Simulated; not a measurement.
# Simulated STM of Fe(110)-(rectangular two-atom cell)-Li, hollow site, part 2 of 4

Aim: Tersoff-Hamann images and vacuum spectra of Fe(110)-(rectangular two-atom cell)-Li, hollow site.

Plane-wave DFT, LDA, built-in PAW (the session's first sound run).

So far, work function, upper face (eV): step 2 (relaxing the slab) 2.56.

## Step 3: Band densities for the images

This step: plane-wave DFT, LDA, built-in PAW; Tersoff-Hamann images.

In the Tersoff-Hamann model the current follows the density of the states between the Fermi level and the bias, at the tip's place. That density is a faint tail, so the mesh is dense, empty bands are added and converged tightly, and narrow windows give the spectrum.

Contents of input.yaml:

```yaml
crystal:
  lattice:
    - [4.058792924, 0.0, 0.0]
    - [0.0, 2.87, 0.0]
    - [0.0, 0.0, 25.3522628654]
  atoms:
    - { symbol: Fe, position: [0.0, 0.0, 0.3352757916], spin: 2.5 }
    - { symbol: Fe, position: [0.5, 0.5, 0.3352757916], spin: 2.5 }
    - { symbol: Fe, position: [0.0, 0.5, 0.4153237333], spin: 2.5 }
    - { symbol: Fe, position: [0.5, 0.0, 0.4153237333], spin: 2.5 }
    - { symbol: Fe, position: [-7.92917e-05, 0.0, 0.4889286331], spin: 2.5 }
    - { symbol: Fe, position: [0.4999076044, 0.5, 0.490158577], spin: 2.5 }
    - { symbol: Fe, position: [-5.78757e-05, 0.5, 0.5596347863], spin: 2.5 }
    - { symbol: Fe, position: [0.4997978861, 0.0, 0.5648249769], spin: 2.5 }
    - { symbol: Li, position: [1.0002840891, 0.0, 0.6403371714] }
magnetization:
  spin_polarized: true
kpoints:
  mp_grid: { grid: [16, 20, 1] }
hamiltonian:
  xc: lda
scf:
  occupations: { method: fermi_dirac, width: 0.05 }
  convergence: { dr2_threshold: 1.0e-09 }
  n_extra_bands: 20
efield:
  axis: 3
  dipole_correction: true
  ramp_position: 0.97
  ramp_width: 0.06
output:
  band_densities:
    - { e_range: [-0.3, 0] }
    - { e_range: [-1.0, 0] }
    - { e_range: [-2.0, 0] }
    - { e_range: [0, 0.3] }
    - { e_range: [0, 1.0] }
    - { e_range: [0, 2.0] }
    - { e_range: [-2.0, -1.8] }
    - { e_range: [-1.8, -1.6] }
    - { e_range: [-1.6, -1.4] }
    - { e_range: [-1.4, -1.2] }
    - { e_range: [-1.2, -1.0] }
    - { e_range: [-1.0, -0.8] }
    - { e_range: [-0.8, -0.6] }
    - { e_range: [-0.6, -0.4] }
    - { e_range: [-0.4, -0.2] }
    - { e_range: [-0.2, 0.0] }
    - { e_range: [0.0, 0.2] }
    - { e_range: [0.2, 0.4] }
    - { e_range: [0.4, 0.6] }
    - { e_range: [0.6, 0.8] }
    - { e_range: [0.8, 1.0] }
    - { e_range: [1.0, 1.2] }
    - { e_range: [1.2, 1.4] }
    - { e_range: [1.4, 1.6] }
    - { e_range: [1.6, 1.8] }
    - { e_range: [1.8, 2.0] }
  band_residual_tolerance: 0.0001
  dos: { projected: true, e_range: [-5, 4] }
  write_potential: true
  write_density: true
  volumetric_format: npy
```

Started as:

```console
$ dft run input.yaml --threads 4 --pin off --max-ram 6144MiB --backend cpu --events-out ev --progress --plain --runs-dir out
```

Numbers of over 12 decimals in the logs are rounded to 6 here.

Log:

```text
Warning: the band count 86 (scf.n_extra_bands) hosts the net moment |M| = 20.0000 μB (N_el = 131) but caps the reachable moment at 2·n_bands − N_el = 41.0000 μB, below the 91 bands that the automatic rule leaves for it — a moment growing past the seed, or the majority channel's smearing tail, pins there with fewer empty majority states than that count leaves; raise or omit scf.n_extra_bands unless the cap is intended
[...]
Crystal: 9 atoms, lattice volume = 295.322 Å³
Basis set: ecut = 420 eV, 5769 PW (Γ)
Bands: 86, of which v1, the nominal top of the filled ones, is band 66 counted from 1 (65 counted from 0)
Symmetry: 2 space group operations
k-points: 99 of 320 (time reversal used)
[...]
Starting moments: Σ|m| = 20 μB on 8 of 9 sites
[...]
SCF iter   1: F=—  HF=-35556.820158 eV  |F-HF|=—  |Δ(HF+E_count)|=         —  Δρ=3.99e-2 (↑3.99e-2 ↓3.77e-2)  dr2=2.26e1  dr2_m=1.66e0  M=17.254 μB ∫|m|=17.417 μB  β_m=1.00  ethr=3.10e-3  p=0.000 e·Å  D=8.53e-7 V/Å  ΔV_dip=-0.00 eV  dr2_dipole=3.94e-1  V_vac-E_F(+/−)=7.91/7.91 eV  ⟨swp⟩=10.3  Hψ=89925  notcnv=0  defer=123
[...]
SCF iter  25: F=-35556.895657 eV  HF=-35556.895657 eV  |F-HF|=5.82e-11  |Δ(HF+E_count)|=  1.46e-10  Δρ=2.25e-8 (↑1.07e-8 ↓2.25e-8)  dr2=3.74e-12  dr2_m=1.64e-13  M=18.363 μB ∫|m|=18.837 μB  ethr=1.00e-12  p=0.163 e·Å  D=9.97e-2 V/Å  ΔV_dip=-2.53 eV  dr2_dipole=1.28e-13  V_vac-E_F(+/−)=2.53/5.05 eV  ⟨swp⟩=1.5  Hψ=36155  notcnv=0
SCF 1 converged in 25 iterations: F = -35556.895657 eV  dr2 = 3.74e-12
[...]
NSCF: frozen V_eff on 81 k-points
efield: sawtooth ramp at fractional position 0.9700 (kept from the solve that this one continues, or follows in the run), width 0.0600; the density the first Hamiltonian is built on has a dipole p = 0.163 e·Å; the dipole correction subtracts the counter field D = 9.97e-2 V/Å, which shifts the + side's vacuum level by -2.53 eV against the − side's; the planar-averaged density in the ramp window peaks in size at 3.1e-5 e/Å³
SCF converged after 25 iterations
an eigenvalue changed by more than its tolerance at an iteration that met the thresholds in force, so the SCF went on 3 times, its first undamped step at iteration 21: the last check found none over its tolerance
Magnetization: 18.3632 μB (74.6816 up, 56.3184 down)
Absolute magnetization: 18.8373 μB (∫|ρ↑−ρ↓|, with the PAW one-centre terms)
[...]
Per-site moments (μB) at R_I (Å): [(2.571962, 1.025266), (2.576423, 1.025266), (2.200217, 0.971030), (2.236994, 0.981257), (1.988881, 0.947179), (2.115995, 0.979853), (2.067238, 0.947179), (2.380234, 0.979853), (-0.013355, 1.030862)]
Free energy (F): -35556.895657 eV
[...]
Internal energy: -35556.804769 eV  (E = F + TS)
E sigma→0 (E₀):  -35556.850213 eV
Entropy (-TS):   -0.090888 eV (-10.099 meV/atom)
Fermi energy:    3.413157 eV
Dipole field:    D = 0.099677 V/Å  (p = 0.162678 e·Å, saw-weighted, corrected)
Work function:   Φ+ = 2.5258 eV   Φ− = 5.0528 eV
[...]
--- Band table (eV; the first three rows and the last of 198) ---
  k-point 0 ↑: bands = [... 62 lower, 2.3802, 2.4130, 2.4265, 2.4605, 2.4802, 2.5291, 2.6658, 2.6965, ... 16 higher]
  k-point 1 ↑: bands = [... 62 lower, 2.3638, 2.4037, 2.4278, 2.4596, 2.4661, 2.5315, 2.6117, 2.7835, ... 16 higher]
  k-point 2 ↑: bands = [... 62 lower, 2.3608, 2.3781, 2.4325, 2.4588, 2.4654, 2.5400, 2.5906, 2.7437, ... 16 higher]
  k-point 98 ↓: bands = [... 62 lower, 4.6415, 4.7035, 4.8345, 4.8348, 5.0077, 5.0429, 5.1125, 5.2056, ... 16 higher]
--- Band densities, each state counted as filled ---
  window                                       electrons  max residual (eV)  cut levels
  e_range: [-0.3, 0]                 2.068750 + 1.468750             3.7e-6           0
  e_range: [-1, 0]                   9.287500 + 6.590625             3.7e-6           0
  e_range: [-2, 0]                 19.406250 + 14.625000             3.7e-6           0
  e_range: [0, 0.3]                  1.196875 + 1.487500             1.2e-5           0
  e_range: [0, 1]                    2.559375 + 6.200000             4.6e-5           0
  e_range: [0, 2]                   4.171875 + 18.187500             4.9e-5           0
  e_range: [-2, -1.8]                1.087500 + 1.300000             3.2e-6           0
  e_range: [-1.8, -1.6]              1.456250 + 1.625000             3.2e-6           0
  e_range: [-1.6, -1.4]              1.840625 + 1.437500             3.1e-6           0
  e_range: [-1.4, -1.2]              2.371875 + 1.953125             3.1e-6           0
  e_range: [-1.2, -1]                3.362500 + 1.718750             3.1e-6           0
  e_range: [-1, -0.8]                3.025000 + 1.668750             3.0e-6           0
  e_range: [-0.8, -0.6]              2.262500 + 1.343750             3.2e-6           0
  e_range: [-0.6, -0.4]              1.368750 + 1.487500             3.1e-6           0
  e_range: [-0.4, -0.2]              1.225000 + 1.156250             3.2e-6           0
  e_range: [-0.2, 0]                 1.406250 + 0.934375             3.7e-6           0
  e_range: [0, 0.2]                  0.953125 + 0.953125             1.2e-5           0
  e_range: [0.2, 0.4]                0.478125 + 0.993750             1.2e-5           0
  e_range: [0.4, 0.6]                0.331250 + 1.175000             4.9e-5           0
  e_range: [0.6, 0.8]                0.443750 + 1.393750             4.6e-5           0
  e_range: [0.8, 1]                  0.353125 + 1.684375             3.5e-5           0
  e_range: [1, 1.2]                  0.309375 + 2.265625             3.1e-5           0
  e_range: [1.2, 1.4]                0.312500 + 2.284375             2.6e-5           0
  e_range: [1.4, 1.6]                0.306250 + 2.993750             4.9e-5           0
  e_range: [1.6, 1.8]                0.340625 + 2.578125             4.8e-5           0
  e_range: [1.8, 2]                  0.343750 + 1.865625             3.7e-5           0
```

Elapsed: 11 min, on 4 threads of Arm Neoverse V1, shared host; peak memory 4.5 GiB.

Reading the cycles: dr2 is the Hartree energy of the density residual (eV), the measure of convergence; HF is the Harris–Foulkes estimate of the energy, which meets the free energy F at convergence.

Numbers from this step:

```yaml
energy_at_zero_smearing: -35556.8502 eV
total_moment: 18.36 μB
work_function_upper_face: 2.526 eV
work_function_lower_face: 5.053 eV
dipole_along_the_normal: 0.1627 e·Å
decay_constant_at_minus_0p3_v: 0.8051 Å⁻¹
decay_constant_at_minus_1_v: 0.8259 Å⁻¹
decay_constant_at_minus_2_v: 0.8719 Å⁻¹
decay_constant_at_plus_0p3_v: 0.7121 Å⁻¹
decay_constant_at_plus_1_v: 0.6633 Å⁻¹
step_between_the_vacuum_levels: -2.527 eV
```

Tip height over the top atom over a1 and a2. Constant current at the density 1.051e-03 e/Å^3, sample bias +0.3 V.

Ten even steps from '0' (2.37 Å) to '9' (2.60 Å):
```
999887654322100000122345678899
999887654322100000122345678899
999887654322100000122345678899
999887654322100000122345678899
999887655332100000122355678899
999987665432100000123456678999
999987765432100000123456778999
999987765432100000123456778999
999987765432100000123456778999
999987765432100000123456778999
999987765432100000123456778999
999987765432100000123456778999
999987765432100000123456778999
999987665432100000123456678999
999887655332100000122355678899
999887654322100000122345678899
999887654322100000122345678899
999887654322100000122345678899
999887654322100000122345678899
999887654322100000122345678899
```
Columns: a1 from 0 to 0.967; rows upwards: a2 from 0 to 0.95.

Tip height over the top atom over a1 and a2. Constant current at the density 9.621e-04 e/Å^3, sample bias +1 V.

Ten even steps from '_' (3.960 Å) to '@' (4.036 Å):
```
@@@@@@@@%%##**++==--::....__________....::--==++**##%%@@@@@@
@@@@@@@@%%##**++==--::....__________....::--==++**##%%@@@@@@
@@@@@@@@%%##**++==--::....__________....::--==++**##%%@@@@@@
@@@@@@@@%%##**++==--::....__________....::--==++**##%%@@@@@@
@@@@@@@@%%##**++==--::....__________....::--==++**##%%@@@@@@
@@@@@@@@%%##**++==--::....__________....::--==++**##%%@@@@@@
@@@@@@@@%%##**++==--::....__________....::--==++**##%%@@@@@@
@@@@@@@@%%##**++==--::....__________....::--==++**##%%@@@@@@
@@@@@@@@%%##**++==--::....__________....::--==++**##%%@@@@@@
@@@@@@@@%%##**++==--::....__________....::--==++**##%%@@@@@@
@@@@@@@@%%##**++==--::....__________....::--==++**##%%@@@@@@
@@@@@@@@%%##**++==--::....__________....::--==++**##%%@@@@@@
@@@@@@@@%%##**++==--::....__________....::--==++**##%%@@@@@@
@@@@@@@@%%##**++==--::....__________....::--==++**##%%@@@@@@
@@@@@@@@%%##**++==--::....__________....::--==++**##%%@@@@@@
@@@@@@@@%%##**++==--::....__________....::--==++**##%%@@@@@@
@@@@@@@@%%##**++==--::....__________....::--==++**##%%@@@@@@
@@@@@@@@%%##**++==--::....__________....::--==++**##%%@@@@@@
@@@@@@@@%%##**++==--::....__________....::--==++**##%%@@@@@@
@@@@@@@@%%##**++==--::....__________....::--==++**##%%@@@@@@
```
Columns: a1 from 0 to 0.967; rows upwards: a2 from 0 to 0.95.

Tip height over the top atom over a1 and a2. Constant current at the density 5.027e-05 e/Å^3, sample bias -0.3 V.

Values in Å, 12 rows by 16 columns, each cell a mean:
```
4.026 4.023 4.016 4.007 3.997 3.986 3.978 3.972 3.971 3.974 3.981 3.991 4.002 4.012 4.020 4.025
4.026 4.023 4.017 4.007 3.997 3.987 3.978 3.972 3.971 3.974 3.981 3.991 4.002 4.012 4.020 4.025
4.027 4.024 4.017 4.008 3.997 3.987 3.978 3.973 3.971 3.974 3.982 3.992 4.002 4.012 4.021 4.025
4.027 4.024 4.017 4.008 3.997 3.987 3.978 3.973 3.971 3.975 3.982 3.992 4.003 4.013 4.021 4.026
4.027 4.024 4.018 4.008 3.998 3.987 3.978 3.973 3.971 3.975 3.982 3.992 4.003 4.013 4.021 4.026
4.028 4.025 4.018 4.008 3.998 3.987 3.978 3.973 3.971 3.975 3.982 3.992 4.003 4.013 4.022 4.026
4.028 4.024 4.018 4.008 3.998 3.987 3.978 3.973 3.971 3.975 3.982 3.992 4.003 4.013 4.022 4.026
4.027 4.024 4.018 4.008 3.997 3.987 3.978 3.973 3.971 3.975 3.982 3.992 4.003 4.013 4.021 4.026
4.027 4.024 4.017 4.008 3.997 3.987 3.978 3.973 3.971 3.975 3.982 3.992 4.002 4.013 4.021 4.026
4.026 4.023 4.017 4.008 3.997 3.987 3.978 3.972 3.971 3.974 3.981 3.991 4.002 4.012 4.020 4.025
4.026 4.023 4.017 4.007 3.997 3.986 3.978 3.972 3.971 3.974 3.981 3.991 4.002 4.012 4.020 4.025
4.026 4.023 4.016 4.007 3.997 3.986 3.977 3.972 3.971 3.974 3.981 3.991 4.002 4.012 4.020 4.025
```
Columns: a1 from 0 to 0.967; rows upwards: a2 from 0 to 0.95.

Tip height over the top atom over a1 and a2. Constant current at the density 1.123e-04 e/Å^3, sample bias -1 V, tip polarisation 0.4 along the up spin.

Ten even steps from '_' (3.972 Å) to '@' (4.027 Å):
```
@@@@@@%%####**++==--::..______________..::--==++**####%%@@@@
@@@@@@%%%%##**++==--::..______________..::--==++**##%%%%@@@@
@@@@@@%%%%##**++==--::..______________..::--==++**##%%%%@@@@
@@@@@@%%%%##**++==--::..______________..::--==++**##%%%%@@@@
@@@@@@%%%%##**++==--::....____________..::--==++**##%%%%@@@@
@@@@@@%%%%##**++==--::....__________....::--==++**##%%%%@@@@
@@@@@@@@%%##**++==--::....__________....::--==++**##%%@@@@@@
@@@@@@@@%%##**++==--::....__________....::--==++**##%%@@@@@@
@@@@@@@@%%##**++==--::....__________....::--==++**##%%@@@@@@
@@@@@@@@%%##**++==--::....__________....::--==++**##%%@@@@@@
@@@@@@@@%%##**++==--::....__________....::--==++**##%%@@@@@@
@@@@@@@@%%##**++==--::....__________....::--==++**##%%@@@@@@
@@@@@@@@%%##**++==--::....__________....::--==++**##%%@@@@@@
@@@@@@%%%%##**++==--::....__________....::--==++**##%%%%@@@@
@@@@@@%%%%##**++==--::....____________..::--==++**##%%%%@@@@
@@@@@@%%%%##**++==--::..______________..::--==++**##%%%%@@@@
@@@@@@%%%%##**++==--::..______________..::--==++**##%%%%@@@@
@@@@@@%%%%##**++==--::..______________..::--==++**##%%%%@@@@
@@@@@@%%####**++==--::..______________..::--==++**####%%@@@@
@@@@@@%%####**++==--::..______________..::--==++**####%%@@@@
```
Columns: a1 from 0 to 0.967; rows upwards: a2 from 0 to 0.95.

Density over a1 and a2. Constant height 4 Å over the top atom, sample bias -2 V, tip polarisation 0.4 along the up spin.

Ten even steps from '_' (1.34 × 1e-4 e/Å³) to '@' (1.46 × 1e-4 e/Å³):
```
@@@@%%%%##****++==--::..______________..::--==++****##%%%%@@
@@@@%%%%##****++==--::..______________..::--==++****##%%%%@@
@@@@%%%%##****++==--::..______________..::--==++****##%%%%@@
@@@@@@%%####**++==--::..______________..::--==++**####%%@@@@
@@@@@@%%%%##**++==--::....__________....::--==++**##%%%%@@@@
@@@@@@%%%%##**++==--::....__________....::--==++**##%%%%@@@@
@@@@@@%%%%##**++==--::....__________....::--==++**##%%%%@@@@
@@@@@@%%%%##**++==--::....__________....::--==++**##%%%%@@@@
@@@@@@@@%%##**++==--::....__________....::--==++**##%%@@@@@@
@@@@@@@@%%##**++==--::....__________....::--==++**##%%@@@@@@
@@@@@@@@%%##**++==--::....__________....::--==++**##%%@@@@@@
@@@@@@%%%%##**++==--::....__________....::--==++**##%%%%@@@@
@@@@@@%%%%##**++==--::....__________....::--==++**##%%%%@@@@
@@@@@@%%%%##**++==--::....__________....::--==++**##%%%%@@@@
@@@@@@%%%%##**++==--::....__________....::--==++**##%%%%@@@@
@@@@@@%%####**++==--::..______________..::--==++**####%%@@@@
@@@@%%%%##****++==--::..______________..::--==++****##%%%%@@
@@@@%%%%##****++==--::..______________..::--==++****##%%%%@@
@@@@%%%%##****++==--::..______________..::--==++****##%%%%@@
@@@@%%%%##****++==--::..______________..::--==++++**##%%%%@@
```
Columns: a1 from 0 to 0.967; rows upwards: a2 from 0 to 0.95.

Local density of states 4 A over the top atom against energy, zero at the Fermi level; values in e/(Å³ eV):

| energy (eV) | mean over the cell | over Li (atom 9) | over Fe (atom 7) |
| --- | --- | --- | --- |
| -1.90 | 1.0e-5 | 1.0e-5 | 1.0e-5 |
| -1.70 | 8.5e-5 | 8.6e-5 | 8.8e-5 |
| -1.50 | 3.2e-5 | 3.2e-5 | 3.3e-5 |
| -1.30 | 1.7e-5 | 1.7e-5 | 1.7e-5 |
| -1.10 | 2.2e-5 | 2.1e-5 | 2.3e-5 |
| -0.90 | 3.1e-5 | 3.1e-5 | 3.3e-5 |
| -0.70 | 4.4e-5 | 4.5e-5 | 4.6e-5 |
| -0.50 | 1.2e-4 | 1.2e-4 | 1.3e-4 |
| -0.30 | 1.3e-4 | 1.4e-4 | 1.4e-4 |
| -0.10 | 1.6e-4 | 1.7e-4 | 1.7e-4 |
| 0.10 | 2.9e-4 | 3.0e-4 | 3.1e-4 |
| 0.30 | 8.9e-4 | 9.1e-4 | 9.3e-4 |
| 0.50 | 0.00120 | 0.00122 | 0.00125 |
| 0.70 | 9.0e-4 | 9.2e-4 | 9.5e-4 |
| 0.90 | 0.00152 | 0.00157 | 0.00162 |
| 1.10 | 0.00189 | 0.00198 | 0.00207 |
| 1.30 | 0.00149 | 0.00157 | 0.00166 |
| 1.50 | 0.00185 | 0.00200 | 0.00216 |
| 1.70 | 0.00181 | 0.00192 | 0.00205 |
| 1.90 | 0.00178 | 0.00195 | 0.00214 |

Table of spin polarisation of the vacuum states at 4 A by energy, zero at the Fermi level:

| energy (eV) | mean over the cell | over Li (atom 9) | over Fe (atom 7) |
| --- | --- | --- | --- |
| -1.90 | 0.572 | 0.590 | 0.600 |
| -1.70 | -0.800 | -0.805 | -0.806 |
| -1.50 | -0.540 | -0.549 | -0.553 |
| -1.30 | 0.249 | 0.257 | 0.246 |
| -1.10 | 0.0345 | 0.0555 | 0.0252 |
| -0.90 | -0.0979 | -0.0895 | -0.0978 |
| -0.70 | 0.358 | 0.374 | 0.374 |
| -0.50 | 0.526 | 0.526 | 0.518 |
| -0.30 | 0.393 | 0.392 | 0.388 |
| -0.10 | 0.265 | 0.269 | 0.269 |
| 0.10 | 0.294 | 0.296 | 0.290 |
| 0.30 | -0.0944 | -0.0928 | -0.0915 |
| 0.50 | -0.0412 | -0.0398 | -0.0391 |
| 0.70 | 0.144 | 0.146 | 0.154 |
| 0.90 | 0.192 | 0.188 | 0.183 |
| 1.10 | -0.272 | -0.273 | -0.270 |
| 1.30 | -0.150 | -0.155 | -0.156 |
| 1.50 | -0.00717 | -0.0215 | -0.0331 |
| 1.70 | 0.146 | 0.141 | 0.138 |
| 1.90 | -0.0729 | -0.0317 | -0.00185 |

[end of part 2 of 4]

[Logs are printed without paths, hosts, clocks, repeated set-up lines and the standing remarks that a program may print on its own settings, such as how far it seeks lower states.]

[Hosts, paths, dates, database ids (printed as entryN), source tags and the programs' standing remarks are cut or masked in the printed files.]
